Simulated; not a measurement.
# Calculated records

Some values are withheld and marked by numbers in brackets.

### NaCdCl3 (model cell, started as cubic perovskite with Cd in the octahedra): from the cell to its phonons

The structure is cubic, space group Pm-3m (No. 221). Conventional cell: a = 5.170 Å, b = 5.170 Å, c = 5.170 Å, α = 90.00°, β = 90.00°, γ = 90.00°. Nearest to Na lie 12 Cl at 3.66 Å. Cd has 6 Cl at 2.58 Å nearest. Nearest to Cl lie 2 Cd at 2.58 Å. Farther neighbours and most contacts between anions are not listed.

| Item | Value |
| --- | --- |
| method | DFT r2SCAN, scalar-relativistic, plane waves, PAW; PAW set soft_1 |
| program | unnamed code |
| settings of one run | cutoff 500 eV, 6×6×6 k-mesh, 2×2×2 q-mesh, fixed occupations, PAW set soft 1 |
| cost | 2 runs, 21 min in all on 4 threads of Arm Neoverse V2, shared host (the runs of this entry) |
| notes | The structure was built from a prototype and need not be the compound’s stable phase. The program’s warnings: vibrations at or below zero. The starting cell was built on a prototype and not taken from a measurement, so the phase need not exist. These are harmonic frequencies at zero temperature: anharmonic shifts, linewidths and thermal expansion are left out. |
| space group (within 0.01 Å) | Pm-3m |
| volume per atom | 27.6 Å³ |
| gap on the k-mesh | 2.59 eV |
| highest optical mode at the zone centre (no LO-TO term) | [1] |
| top of the zone-centre spectrum with the field | [2] |
| lowest optical zone-centre mode | -92.8 cm⁻¹ |
| mean high-frequency dielectric constant | 2.90 |
| largest Born charge (third of the trace) | 2.59 e |
| lowest mode on the q mesh (acoustic modes at Γ apart) | -92.8 cm⁻¹ |
| highest frequency on the path or at a solved wavevector | 318 cm⁻¹ |
| imaginary modes on the 2×2×2 q mesh | yes |

**Question.** What are the withheld values?

[1] highest optical mode at the zone centre (no LO-TO term) (NaCdCl3 (model cell, started as cubic perovskite with Cd in the octahedra)): 267 cm⁻¹. Without the field, the optical modes at Γ span -93 to 267 cm⁻¹ (negative means imaginary).
[2] top of the zone-centre spectrum with the field (NaCdCl3 (model cell, started as cubic perovskite with Cd in the octahedra)): 305 cm⁻¹. With the macroscopic field of the longitudinal modes the top of the zone-centre spectrum lies at 305 cm⁻¹, against 267 cm⁻¹ without it.

[Hosts, paths, dates, database ids (printed as entryN), source tags and the programs' standing remarks are cut or masked in the printed files.]
